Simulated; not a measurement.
# Electron–phonon scattering in Zn-Ta-Zn stack of (100) layers, part 2 of 5

Aim: how strongly do electrons couple to phonons in Zn-Ta-Zn stack of (100) layers, and what resistivity does that give?

DFT LDA, scalar-relativistic, plane waves, PAW.

So far: The structure; Rough relaxation; Relaxing cell and atoms.

### 4. Tight relaxation

Residual forces and stress shift phonon frequencies, so the cell is relaxed again, with tight thresholds and the mesh and smearing of this input.

input.yaml reads:

```yaml
crystal:
  lattice:
    - [2.7509513572, 0.0, 0.0]
    - [0.0, 2.7509513572, 0.0]
    - [0.0, 0.0, 32.1406778114]
  atoms:
    - { symbol: Zn, position: [0.0, 0.0, 0.1769318995] }
    - { symbol: Ta, position: [0.5, 0.5, 0.2359990677] }
    - { symbol: Zn, position: [0.0, 0.0, 0.295066236] }
  periodic: [true, true, false]
kpoints:
  mp_grid: { grid: [9, 9, 1] }
hamiltonian:
  xc: lda
scf:
  occupations: { method: methfessel_paxton, width: 0.2 }
output:
  forces: true
  stress: true
  eigenvalues: true
  write_density: true
  write_potential: true
  elf: true
  volumetric_format: npy
relax:
  adjacent_minimum: "off"
  f_tol: 0.001
  max_steps: 60
  cell: { stress_2d_tol: 0.002 }
```

The run is started by

```console
$ dft run input.yaml --threads 4 --pin off --max-ram 16384MiB --backend cpu --events-out ev --progress --plain --runs-dir out
```

Numbers of over 12 decimals in the logs are rounded to 6 here.

The program printed:

```text
[the first part of the log is left out]
  E_vpaw       = -903.170742  (= ΣTr[D̂ρ^β])
  E_aug_tail   = -0.000576  (compensation charges beyond the density's cutoff)
  E_ewald      = 48656.230427
  E_core_change = 3.373185  (= ΣΔE_core)
  E_smearing   = -0.001067  (= −TS)
  E_closure    = -0.000000  (closes the sum)
  Σ components = -16173.839265   (vs F -16173.839265, Δ=0.00e0)
--- Forces (eV/Å), atoms counted from 1 ---
  atom   1  Zn     0.00000000     0.00000000    -0.00005426
  atom   2  Ta    -0.00000000    -0.00000000     0.00000000
  atom   3  Zn     0.00000000     0.00000000     0.00005426
  max |Σ_I F_I| component: 3.97e-23 eV/Å
--- 2D stress c σ (N/m, compression-positive) ---
        0.000018       0.000000       0.000000
        0.000000       0.000018       0.000000
        0.000000       0.000000       0.000000
  P = ½ c Tr σ = 0.0000 N/m
--- Band table (eV; the first three rows and the last of 15) ---
[...]
° read free of the cell's end (the report's vacuum.weakly_bound_levels)
--- Relaxed structure (7 steps of the walk, 7 accepted, 2 SCFs on fresh bases) ---
[...]
cell:  # Å, volume = 235.1952 Å³
    - [2.705121, 0, 0.0]
    - [0, 2.705121, 0.0]
    - [0.0, 0.0, 32.1406778114]
  atoms:
    - { symbol: Zn, position: [0, 0, 0.175015] }
    - { symbol: Ta, position: [0.5, 0.5, 0.235999] }
    - { symbol: Zn, position: [0, 0, 0.296983] }
```

Run time: 21 s. Hardware: 4 threads of Arm Neoverse V1, shared host; peak memory 0.57 GiB.

Step by step:

```csv
step,energy less that of the first step (eV),largest force component (eV/Å),volume (Å³)
1,0.0000,0.0409,243.23
2,-0.0022,0.0151,241.70
3,-0.0056,0.0522,234.84
4,-0.0060,0.0194,235.15
5,-0.0061,0.0000,235.36
6,-0.0061,0.0000,235.31
7,-0.0057,0.0001,235.31
8,-0.0057,0.0001,235.20
9,-0.0057,0.0001,235.20
```

The log counts 2 steps on a newly chosen plane-wave basis, not all of them marked here; energy and pressure can jump at such steps.

```csv
cell as run,before,after,change
a (Å),2.751,2.705,-1.7 %
b (Å),2.751,2.705,-1.7 %
```

The atoms that moved most (Å, along periodic axes as changes of fractional coordinates times the final cell, across vacuum about the mean position):

```csv
atom,dx,dy,dz,length
Zn3,0.000,0.000,0.062,0.062
Zn1,0.000,0.000,-0.062,0.062
```

Final coordinates:

```xyz
3
Lattice="2.7051 0.0000 0.0000 0.0000 2.7051 0.0000 0.0000 0.0000 32.1407" Properties=species:S:1:pos:R:3
Zn    0.0000    0.0000    5.6251
Ta    1.3526    1.3526    7.5852
Zn    0.0000    0.0000    9.5452
```

Electrostatic potential energy in the ca plane at fractional y = 1.000, with atoms of Zn within 0.2 Å of it. With pseudopotentials it is smooth inside the atoms' cores, unlike the true potential.

Ten even steps from '0' (-45 eV) to '9' (0 eV), each cell a mean:
```
99999999999985100379999840003899999999999999
99999999999997422588888873236899999999999999
99999999999998767888888887678999999999999999
99999999999999988998878899889999999999999999
99999999999999888888888888889999999999999999
99999999999998534788888875347999999999999999
99999999999986200489999851014899999999999999
99999999999984000279999840003799999999999999
```
Columns run along c (16.0 Å, from fractional 0.00 to 0.50 of the cell; values clipped at the 3rd and 97th percentile), rows up along a (2.7 Å). Atoms in or near the plane, at fractional coordinates: Zn at (0.18, 0.00), Zn at (0.30, 0.00).

Valence density in the ca plane at fractional y = 1.000, with atoms of Zn within 0.2 Å of it. It is the smooth field of the valence electrons, not physical close to the nuclei.

Values in e/Å³, 5 rows by 16 columns, each cell a mean:
```
 0  0  0  0  0  8  1  0  0  8  1  0  0  0  0  0
 0  0  0  0  0  0  0  0  0  1  0  0  0  0  0  0
 0  0  0  0  0  0  0  0  0  0  0  0  0  0  0  0
 0  0  0  0  0  1  1  0  0  1  0  0  0  0  0  0
 0  0  0  0  0 15  2  0  0 16  1  0  0  0  0  0
```
Columns run along c (16.0 Å, from fractional 0.00 to 0.50 of the cell), rows up along a (2.7 Å). Atoms in or near the plane, at fractional coordinates: Zn at (0.18, 0.00), Zn at (0.30, 0.00).

ELF in the ca plane at fractional y = 1.000, with atoms of Zn within 0.2 Å of it. It is the smooth field of the valence electrons, not physical close to the nuclei.

Ten even steps from '0' (0.00) to '9' (0.51), each cell a mean:
```
00000000012333100258999630002332100000000000
00000000012333312468777753123333100000000000
00000000012444444687767865444443100000000000
00000000012456666888777887666653100000000000
00000000012455555788777876545543100000000000
00000000012343333577767754333443100000000000
00000000012333100358888641013332100000000000
00000000012333000258999630002332100000000000
```
Columns run along c (16.0 Å, from fractional 0.00 to 0.50 of the cell), rows up along a (2.7 Å). Atoms in or near the plane, at fractional coordinates: Zn at (0.18, 0.00), Zn at (0.30, 0.00).

The relaxation ends with a largest force component of 5.4e-5 eV/Å.

### 5. Phonons by linear response: q 2×2×1, k 6×6×1

Couplings are defined for a stable lattice alone, so phonons come first.

input.yaml reads:

```yaml
crystal:
  lattice:
    - [2.7051213561, 0.0, 0.0]
    - [0.0, 2.7051213561, 0.0]
    - [0.0, 0.0, 32.1406778114]
  atoms:
    - { symbol: Zn, position: [0.0, 0.0, 0.1750150771] }
    - { symbol: Ta, position: [0.5, 0.5, 0.2359990677] }
    - { symbol: Zn, position: [0.0, 0.0, 0.2969830584] }
  periodic: [true, true, false]
kpoints:
  mp_grid: { grid: [6, 6, 1] }
hamiltonian:
  xc: lda
scf:
  occupations: { method: methfessel_paxton, width: 0.2 }
output:
  eigenvalues: true
phonons:
  method: dfpt
  qmesh: [2, 2, 1]
  temperatures: { t_max: 1000, t_step: 50 }
  qpath:
    path: [[0.0, 0.0, 0.0], [0.0, 0.5, 0.0], [0.5, 0.5, 0.0], [0.0, 0.0, 0.0]]
    npoints: 10
```

The program printed:

```text
Warning: crystal.symmetry: narrowed to the stabiliser of the run's FFT grids — unitary ops 16 → 8. A phonons.method: dfpt run fills in the rows of the dynamical matrix that it does not solve by its symmetry operations, which is exact only for operations that map its FFT grids onto themselves: filled in by any other, the frequencies could depend on the order in which like atoms are typed, or, by more than the grids' own error, on where the crystal sits among the grids' points. Excluded: 8 operations. The run can therefore solve more perturbations, solve them on more k-points, or both, and cost more. [rest of the remark cut]
[...]
Crystal: 3 atoms, lattice volume = 235.195 Å³
Basis set: ecut = 420 eV, 4695 PW (Γ), exchange–correlation on 40×40×432 points (8 copies of the dense FFT grid, shifted against one another)
Bands: 23, of which v1, the nominal top of the filled ones, is band 19 counted from 1 (18 counted from 0)
Symmetry: 16 space group operations
k-points: 10 of 36 (irreducible under 8 space group operations)
[...]
SCF iter   1: F=—  HF=-16173.849889 eV  |F-HF|=—  |Δ(HF+E_count)|=         —  Δρ=5.57e-3  dr2=4.20e-1  ethr=1.77e-3  ⟨swp⟩=15.8  Hψ=2068  notcnv=0
[...]
SCF iter  12: F=-16173.801925 eV  HF=-16173.801925 eV  |F-HF|=8.62e-10  |Δ(HF+E_count)|=   2.77e-9  S|Δr|=    0.00e0  Δρ=5.46e-8  dr2=2.22e-12  ethr=1.00e-12  ⟨swp⟩=15.6  Hψ=2125  notcnv=0
SCF 1 converged in 12 iterations: F = -16173.801925 eV  dr2 = 2.22e-12
[...]
phonons: the bands overlap, so this run is a metal and interpolates without the dipole-dipole term. If the crystal is really an insulator or semiconductor, its LO-TO splitting is missing
NSCF: frozen V_eff on 10 k-points
WARN: eigensolver did not converge (k=0): 1 band(s) unlocked after 2 eigensolves, warm-restarted (20 sweeps on the last) at ethr=1.24e-12 eV (storage-precision floor; scheduled 1.00e-12 eV) (lowest unlocked band 22, counted from 0; max residual 9.21e-5 eV among the unlocked bands, 9.21e-5 eV over every band; other slots of this pass that fall short are told together in one closing line; warning suppressed until the next SCF loop or pass starts)
WARN: eigensolver did not converge in 3 slots of this pass, the one above among them; of largest residual over every band (k=1): 1 band(s) unlocked (lowest unlocked band 22, counted from 0; max residual 1.00e-3 eV among the unlocked bands, 1.00e-3 eV over every band); of lowest unlocked band (k=0): band 22
[...]
DFPT response loops at q = (0, 0, 0) (fractional): preconditioner auto → none (partly filled bands, converged f_vac=0.753); β = 0.50; Broyden in place of MSR1
[...]
SCF converged after 12 iterations
Stability not checked: this state was not tested for a lower state beside it, because cold or Methfessel-Paxton smearing, or corrected tetrahedra, fill the levels in a way that the test cannot read (fill_not_monotonic; see scf.lower_state_search)
Free energy (F): -16173.801925 eV
[...]
Internal energy: -16173.799870 eV  (E = F + TS)
E sigma→0 (E₀):  -16173.801411 eV
Entropy (-TS):   -0.002054 eV (-0.685 meV/atom)
Fermi energy:    -4.225967 eV
[...]
--- Band table (eV; the first three rows and the last of 10) ---
  k-point 0: bands = [... 15 lower, -10.4774, -7.9732, -6.4932, -4.0863, -3.9644, -0.6866, -0.6866, -0.2467]
  k-point 1: bands = [... 15 lower, -10.2787, -7.3487, -5.7286, -4.3187, -3.5830, -1.1847 (-1.1847°), -0.4480, 0.2947]
  k-point 2: bands = [... 15 lower, -9.3140, -6.2374, -5.2034, -4.4004, -2.8948, -1.4301, -0.9607, 0.0609]
  k-point 9: bands = [... 15 lower, -5.8861, -5.8861, -2.2668, -2.2197, -2.2197, -0.8037, 0.9578, 1.7062]
  ° read free of the cell's end (the report's vacuum.weakly_bound_levels)
--- Phonons (Γ-DFPT): 6 representative perturbations + reference (Σ response iterations 22) ---
  ASR residual: 1.669e-5 → 0.000e0 eV/Å²; symmetrization residual: 7.662e-6 eV/Å²
  The last average, over the group as it would stand without the narrowing to the FFT grids, took up to 4.534e-6 eV/Å² of the zone centre's force constants
  ASR residual per site (eV/Å²): 1.55e-5 1.10e-5 1.67e-5
  Γ frequencies (cm⁻¹): 0.00 0.00 0.00 107.89 107.89 134.76 134.76 149.01 178.21
--- Phonons (arbitrary-q DFPT): 3 irreducible q on the 2×2×1 mesh ---
  q = [0.0000, 0.0000, 0.0000] (star 1, of the zone-centre solve; hermiticity 1.73e-6, symmetrization 4.51e-12, taken by the last average 5.11e-7): -0.00 -0.00 0.00 107.89 107.89 134.76 134.76 149.01 178.21
  q = [0.0000, -0.5000, 0.0000] (star 2, 9 solved perturbations on 16 of 36 k-point pairs; hermiticity 6.38e-7, symmetrization 1.45e-9, taken by the last average 6.60e-7): 90.10 103.36 107.03 107.90 139.28 157.09 172.99 181.86 223.10
  q = [-0.5000, -0.5000, 0.0000] (star 1, 6 solved perturbations in 78 linear systems a pass and spin channel, the states on 16 of 36 k-point pairs; hermiticity 1.68e-7, symmetrization 2.60e-9, taken by the last average 3.81e-7): 139.33 139.33 145.95 156.75 156.75 172.43 177.22 216.56 216.56
  sum rule: each row above includes the acoustic sum rule's correction from the zone centre's row sums; it moved no ω² by more than (0.26 cm⁻¹)²
  mesh force constants: q→R imaginary residual 6.86e-18; ASR residual 1.669e-5 → 0.000e0 eV/Å²; symmetrization residual 3.832e-15 eV/Å²
  interpolated dispersion: 31 rows × 9 modes
  density of states and harmonic sums: on the 24×24×1 q-mesh, interpolated from the force constants of a 2×2×1 supercell (no non-analytic term)
  largest difference from the sums on the solved wave vectors: F 1.61e-1 eV, S 2.25e-4 and C_V 6.42e-5 eV/K
  zero-point energy: 0.078579 eV/cell   skipped modes (ω ≤ 0): 3   left out of the sums: 5.79e-4 of the cell's modes: C_V's classical limit lies that fraction below 3 k_B per atom; for a crystal, a wire or a layer, F and S can be off by more, and a phonons.interpolated_qmesh denser along its periods is the remedy for the sampling
```

It took 60 s on 4 threads; peak memory 0.75 GiB.

The column dr2 measures how far the density is from self-consistency, as an energy; F and HF (Harris–Foulkes) agree once it is small.

This step gave:

```yaml
zero_point_energy: 0.07858 eV/cell
share_of_imaginary_modes_in_the_plain_interpolation_between_solved_wavevectors: 0
highest_frequency_solved_or_plainly_interpolated: 223.1 cm⁻¹
```

Solved on the 2×2×1 mesh alone; all other wavevectors are interpolated. The phonon branches at the labelled points (cm⁻¹):

```csv
point,branch 1,branch 2,branch 3,branch 4,branch 5,branch 6,branch 7,branch 8,branch 9
Γ,0,0,0,108,108,135,135,149,178
halfway,58,61,108,110,128,143,148,176,189
X,90,103,107,108,139,157,173,182,223
halfway,116,123,135,145,159,165,174,180,221
M,139,139,146,157,157,172,177,217,217
halfway,86,114,130,136,138,145,174,178,191
Γ,0,0,0,108,108,135,135,149,178
```

The phonon branches as a text plot (rows in cm⁻¹):

```
    218 |            ************************
    209 |           *                 *      *****
    200 |         **                **          ****
    191 |       **                **              *****
    181 |*******    ***********  *       **         *****  ******
    172 |      ***** **************************************
    163 |    **     *       *************  *******     **  ***
    153 |****     **********   **     **************     **   ***
    144 |      ***        *****  ************     *****    ***
    135 |*******    ******     ***  *****************************
    125 |    ** *****         ******              *****  **
    116 |  **        ****   ******              **  ***    ***
    107 |********************* **                 **   **     ***
     98 |      *       **   ***                        **
     88 |            *******                        ***  **
     79 |           *                                    **
     70 |    **   **                                   **
     60 |       **                                         ***
     51 |  **  *                                         *****
     42 |    **
     33 |    **                                            *****
     23 | ***                                                 **
     14 | *                                                   **
      5 |*                                                      *
         Γ               X               M                      Γ
```

Lowest modes at the softest wavevector of the mesh. The modes at q = (0.500, 0.000, 0.000) (shares of kinetic energy by element, %):

```csv
mode,frequency (cm⁻¹),Zn %,Ta %
1,90.1,19,81
2,103.4,0,100
3,107.0,100,0
4,107.9,100,0
5,139.3,72,28
6,157.1,100,0
```

Displacements in mode 1 (90.1 cm⁻¹), the largest set to 1, in the home cell:
```
Zn1  0.57  0.00  0.00
Ta2  0.00  0.00  1.00
Zn3 -0.57  0.00  0.00
```

Displacements in mode 4 (107.9 cm⁻¹), the largest set to 1, in the home cell:
```
Zn1  0.00  1.00  0.00
Ta2  0.00  0.00  0.00
Zn3  0.00 -1.00  0.00
```

Among the solved wavevectors the lowest mode, translations apart, is 90.1 cm⁻¹, so these are real on this k mesh.

[end of part 2 of 5]

[Logs are printed without paths, hosts, clocks, repeated set-up lines and the standing remarks that a program may print on its own settings, such as how far it seeks lower states.]

[Hosts, paths, dates, database ids (printed as entryN), source tags and the programs' standing remarks are cut or masked in the printed files.]
